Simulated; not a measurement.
# Simulated STM of Fe(100)-(3x1)-Bi, hollow site, part 3 of 4

What would an STM show on Fe(100)-(3x1)-Bi, hollow site at several biases?

Plane-wave DFT, PBE, built-in PAW (the session's first sound run).

So far, work function, upper face (eV): step 2 (relaxation) 3.91.

**3. Band densities for the images (continued)**

Level of this step: plane-wave DFT, PBE, built-in PAW; Tersoff-Hamann images.

Band density in the ca plane at fractional y = 0.500, with atoms of Fe and Bi within 0.2 Å of it.

Values in Å⁻³, 12 rows by 16 columns, each cell a mean:
```
0.00 0.01 0.01 0.01 0.00 0.01 0.01 0.01 0.00 0.00 0.00 0.00 0.00 0.00 0.00 0.00
0.00 0.01 0.10 0.14 0.01 0.17 0.08 0.00 0.00 0.00 0.00 0.00 0.00 0.00 0.00 0.00
0.00 0.01 0.07 0.09 0.01 0.12 0.07 0.00 0.00 0.00 0.00 0.00 0.00 0.00 0.00 0.00
0.00 0.01 0.01 0.00 0.00 0.00 0.01 0.01 0.00 0.00 0.00 0.00 0.00 0.00 0.00 0.00
0.00 0.01 0.01 0.01 0.01 0.01 0.01 0.01 0.00 0.00 0.00 0.00 0.00 0.00 0.00 0.00
0.00 0.01 0.10 0.14 0.01 0.20 0.09 0.00 0.00 0.00 0.00 0.00 0.00 0.00 0.00 0.00
0.00 0.01 0.07 0.09 0.01 0.10 0.06 0.00 0.00 0.00 0.00 0.00 0.00 0.00 0.00 0.00
0.00 0.01 0.01 0.00 0.00 0.00 0.00 0.01 0.00 0.00 0.00 0.00 0.00 0.00 0.00 0.00
0.00 0.01 0.01 0.01 0.00 0.01 0.01 0.00 0.01 0.01 0.00 0.00 0.00 0.00 0.00 0.00
0.00 0.01 0.11 0.16 0.00 0.14 0.13 0.00 0.00 0.00 0.01 0.00 0.00 0.00 0.00 0.00
0.00 0.01 0.07 0.09 0.01 0.09 0.08 0.00 0.00 0.01 0.00 0.00 0.00 0.00 0.00 0.00
0.00 0.01 0.01 0.00 0.00 0.00 0.01 0.00 0.01 0.01 0.00 0.00 0.00 0.00 0.00 0.00
```
Columns run along c (16.0 Å, from fractional 0.29 to 0.93 of the cell), rows up along a (8.6 Å). Atoms in or near the plane, at fractional coordinates: Fe at (0.40, 0.17), Fe at (0.40, 0.50), Fe at (0.40, 0.83), Fe at (0.52, 0.17), Fe at (0.52, 0.50), Fe at (0.52, 0.83), Bi at (0.65, 0.17).

Band density in the ca plane at fractional y = 0.500, with atoms of Fe and Bi within 0.2 Å of it.

Ten steps, logarithmic in the rise over the least value, from '0' (0.0 Å⁻³) to '9' (2.8 Å⁻³), each cell a mean:
```
00111111111111111111110000000000000000000000
00111123332111233321110000000000000000000000
00011247763112577531110000000000000000000000
00011148983112699731100000000000000000000000
00011247873112588631100000000000000000000000
00111124432112344321110000000000000000000000
00111111111111111111110000000000000000000000
00111110011111110011110000000000000000000000
00111111111111122111110000000000000000000000
00111134442112355421110000000000000000000000
00011247873112589631100000000000000000000000
00011148983112699731100000000000000000000000
00011236763112467521110000000000000000000000
00111122222111223211110000000000000000000000
00111111111111111111110000000000000000000000
00111110111111110111111111100000000000000000
00111122222111222211111111110000000000000000
00111136653111356531001000111000000000000000
00011148973111479731000011011000000000000000
00011148973111479731000010011000000000000000
00111135553111355531011000111000000000000000
00111111121111221111111111110000000000000000
00111110011111110011111111000000000000000000
```
Columns run along c (16.0 Å, from fractional 0.29 to 0.93 of the cell), rows up along a (8.6 Å). Atoms in or near the plane, at fractional coordinates: Fe at (0.40, 0.17), Fe at (0.40, 0.50), Fe at (0.40, 0.83), Fe at (0.52, 0.17), Fe at (0.52, 0.50), Fe at (0.52, 0.83), Bi at (0.65, 0.17).

By hand: a state at energy E under a flat barrier decays with κ = 0.512 √(barrier in eV) Å⁻¹. For the window at +0.3 V the mean barrier is 3.90 − (+0.15) = 3.75 eV, so κ = 0.99 Å⁻¹ for states at the zone centre; the fit gives 1.08 Å⁻¹. It is larger, as for states with momentum along the surface, which decay faster.

Over the biases and setpoints the corrugation runs from 1.2 to 1.9 Å.

**4. A changed input**

A run with a changed input: it repeats the earlier run that gave the images with kpoints.mp_grid.grid from [8, 20, 1] to [2, 5, 1]; its output block differs too.

Contents of input.yaml:

```yaml
crystal:
  lattice:
    - [8.61, 0.0, 0.0]
    - [0.0, 2.87, 0.0]
    - [0.0, 0.0, 24.7487682793]
  atoms:
    - { symbol: Fe, position: [1.7e-09, 0.0, 0.3434514358], spin: 2.5 }
    - { symbol: Fe, position: [0.3333333317, 0.0, 0.3434514358], spin: 2.5 }
    - { symbol: Fe, position: [0.6666666667, 0.0, 0.3434514358], spin: 2.5 }
    - { symbol: Fe, position: [0.1666666667, 0.5, 0.4014341194], spin: 2.5 }
    - { symbol: Fe, position: [0.5000000017, 0.5, 0.4014341194], spin: 2.5 }
    - { symbol: Fe, position: [0.8333333317, 0.5, 0.4014341194], spin: 2.5 }
    - { symbol: Fe, position: [0.0016780071, 0.0, 0.459590453], spin: 2.5 }
    - { symbol: Fe, position: [0.3316553263, 0.0, 0.459590453], spin: 2.5 }
    - { symbol: Fe, position: [0.6666666667, 0.0, 0.4576123937], spin: 2.5 }
    - { symbol: Fe, position: [0.1666666667, 0.5, 0.5197852459], spin: 2.5 }
    - { symbol: Fe, position: [0.5034099885, 0.5, 0.5150872488], spin: 2.5 }
    - { symbol: Fe, position: [0.8299233448, 0.5, 0.5150872488], spin: 2.5 }
    - { symbol: Fe, position: [-0.0226892594, 0.0, 0.5726266277], spin: 2.5 }
    - { symbol: Fe, position: [0.3560225928, 0.0, 0.5726266277], spin: 2.5 }
    - { symbol: Fe, position: [0.6666666667, 0.0, 0.5722686042], spin: 2.5 }
    - { symbol: Bi, position: [0.1666666667, 0.5, 0.6453843503] }
magnetization:
  spin_polarized: true
kpoints:
  mp_grid: { grid: [2, 5, 1] }
hamiltonian:
  xc: pbe
scf:
  occupations: { method: fermi_dirac, width: 0.05 }
  convergence: { dr2_threshold: 1.0e-09 }
  n_extra_bands: 31
efield:
  axis: 3
  dipole_correction: true
  ramp_position: 0.97
  ramp_width: 0.06
output:
  band_densities: [{ e_range: [-1.0, 0] }, { e_range: [0, 1.0] }]
  write_potential: true
  write_density: true
  volumetric_format: npy
```

The run is started by

```console
$ dft run input.yaml --threads 4 --pin off --max-ram 12288MiB --backend cpu --events-out ev --progress --plain --runs-dir out
```

Numbers of over 12 decimals in the logs are rounded to 6 here.

What it wrote:

```text
[...]
Crystal: 16 atoms, lattice volume = 611.559 Å³
Basis set: ecut = 420 eV, 11967 PW (Γ)
Bands: 159, of which v1, the nominal top of the filled ones, is band 128 counted from 1 (127 counted from 0)
Symmetry: 4 space group operations
k-points: 6 of 10
[...]
Starting moments: Σ|m| = 37.5 μB on 15 of 16 sites
[...]
SCF iter   1: F=—  HF=-79593.993465 eV  |F-HF|=—  |Δ(HF+E_count)|=         —  Δρ=5.01e-2 (↑2.87e-2 ↓5.01e-2)  dr2=5.26e1  dr2_m=7.51e0  M=39.104 μB ∫|m|=39.617 μB  β_m=1.00  ethr=3.10e-3  p=-0.000 e·Å  D=-1.01e-6 V/Å  ΔV_dip=0.00 eV  dr2_dipole=5.99e-1  V_vac-E_F(+/−)=7.11/7.11 eV  ⟨swp⟩=8.2  Hψ=9469  notcnv=0  defer=3
[...]
SCF iter  18: F=-79597.034699 eV  HF=-79597.034699 eV  |F-HF|=4.07e-10  |Δ(HF+E_count)|=  7.28e-11  Δρ=2.06e-7 (↑2.06e-7 ↓1.85e-7)  dr2=7.31e-10  dr2_m=1.32e-11  M=39.039 μB ∫|m|=40.980 μB  ethr=1.00e-12  p=-0.012 e·Å  D=-3.54e-3 V/Å  ΔV_dip=0.09 eV  dr2_dipole=3.01e-12  V_vac-E_F(+/−)=3.93/3.84 eV  ⟨swp⟩=9.8  Hψ=7377  notcnv=0
SCF 1 converged in 18 iterations: F = -79597.034699 eV  dr2 = 7.31e-10
[...]
SCF converged after 18 iterations
Magnetization: 39.0392 μB (147.0196 up, 107.9804 down)
Absolute magnetization: 40.9850 μB (∫|ρ↑−ρ↓|, with the PAW one-centre terms)
[...]
Per-site moments (μB) at R_I (Å): [(2.984309, 1.025266), (2.984309, 1.025266), (2.990342, 1.025266), (2.401169, 1.022865), (2.388095, 1.014742), (2.388095, 1.014742), (2.547294, 1.021513), (2.547294, 1.021513), (2.445740, 1.014742), (2.625507, 1.035082), (2.244404, 0.984611), (2.244404, 0.984611), (2.564971, 0.984611), (2.564971, 0.984611), (2.941067, 1.013588), (-0.056288, 1.163782)]
Free energy (F): -79597.034699 eV
[...]
Internal energy: -79596.894319 eV  (E = F + TS)
E sigma→0 (E₀):  -79596.964509 eV
Entropy (-TS):   -0.140380 eV (-8.774 meV/atom)
Fermi energy:    3.278166 eV
Dipole field:    D = -0.003534 V/Å  (p = -0.011944 e·Å, saw-weighted, corrected)
Work function:   Φ+ = 3.9269 eV   Φ− = 3.8395 eV
[...]
--- Band table (eV; the first three rows and the last of 12) ---
  k-point 0 ↑: bands = [... 124 lower, 1.8188, 1.8235, 1.8818, 1.9003, 1.9119, 1.9380, 1.9883, 2.0077, ... 27 higher]
  k-point 1 ↑: bands = [... 124 lower, 1.8479, 1.8564, 1.9036, 1.9419, 1.9968, 2.0416, 2.0884, 2.1646, ... 27 higher]
  k-point 2 ↑: bands = [... 124 lower, 2.0073, 2.0270, 2.0661, 2.0857, 2.1666, 2.1722, 2.2032, 2.2338, ... 27 higher]
  k-point 5 ↓: bands = [... 124 lower, 4.6680, 4.7410, 4.7758, 4.7810, 4.8215, 4.9059, 4.9139, 4.9405, ... 27 higher]
--- Band densities, each state counted as filled ---
  window                                       electrons  max residual (eV)  cut levels
  e_range: [-1, 0]                 12.700000 + 13.100000             6.6e-6           0
  e_range: [0, 1]                   2.800000 + 11.500000             6.7e-6           0
```

It took 2.9 min on 4 threads of Arm Neoverse V1, shared host; peak memory 2.8 GiB; 11 min of CPU time.

| quantity | this run | earlier run | difference |
| --- | --- | --- | --- |
| work function, upper face (eV) | 3.927 | 3.900 | 0.027 |
| work function, lower face (eV) | 3.839 | 3.816 | 0.023 |
| dipole along the normal (e·Å) | -0.01194 | -0.01152 | -4.2e-4 |
| total moment (μB) | 39.04 | 39.08 | -0.041 |
| decay constant at -1 V (Å⁻¹) | 1.149 | 1.141 | 0.0073 |
| corrugation at -1 V, setpoint from 3 Å (Å) | 1.874 | 1.838 | 0.036 |
| corrugation at -1 V, setpoint from 3 Å, polarised tip (Å) | 1.877 | 1.850 | 0.027 |
| decay constant at +1 V (Å⁻¹) | 1.035 | 1.038 | -0.0027 |
| corrugation at +1 V, setpoint from 3 Å (Å) | 1.458 | 1.537 | -0.079 |

What moves beyond 0.01 in its unit (for the dipole 0.5 % and 5e-5 e·Å, for corrugations under 0.1 Å a tenth of their size): corrugation at +1 V, setpoint from 3 Å (-0.0786 Å), dipole along the normal (-0.000423 e·Å), corrugation at -1 V, setpoint from 3 Å (+0.0362 Å), corrugation at -1 V, setpoint from 3 Å, polarised tip (+0.0269 Å) and work function, upper face (+0.0265 eV), among others.

The change shows in the results, which are not taken further.

(Continued in part 4 of 4.)

[Logs are printed without paths, hosts, clocks, repeated set-up lines and the standing remarks that a program may print on its own settings, such as how far it seeks lower states.]

[Hosts, paths, dates, database ids (printed as entryN), source tags and the programs' standing remarks are cut or masked in the printed files.]
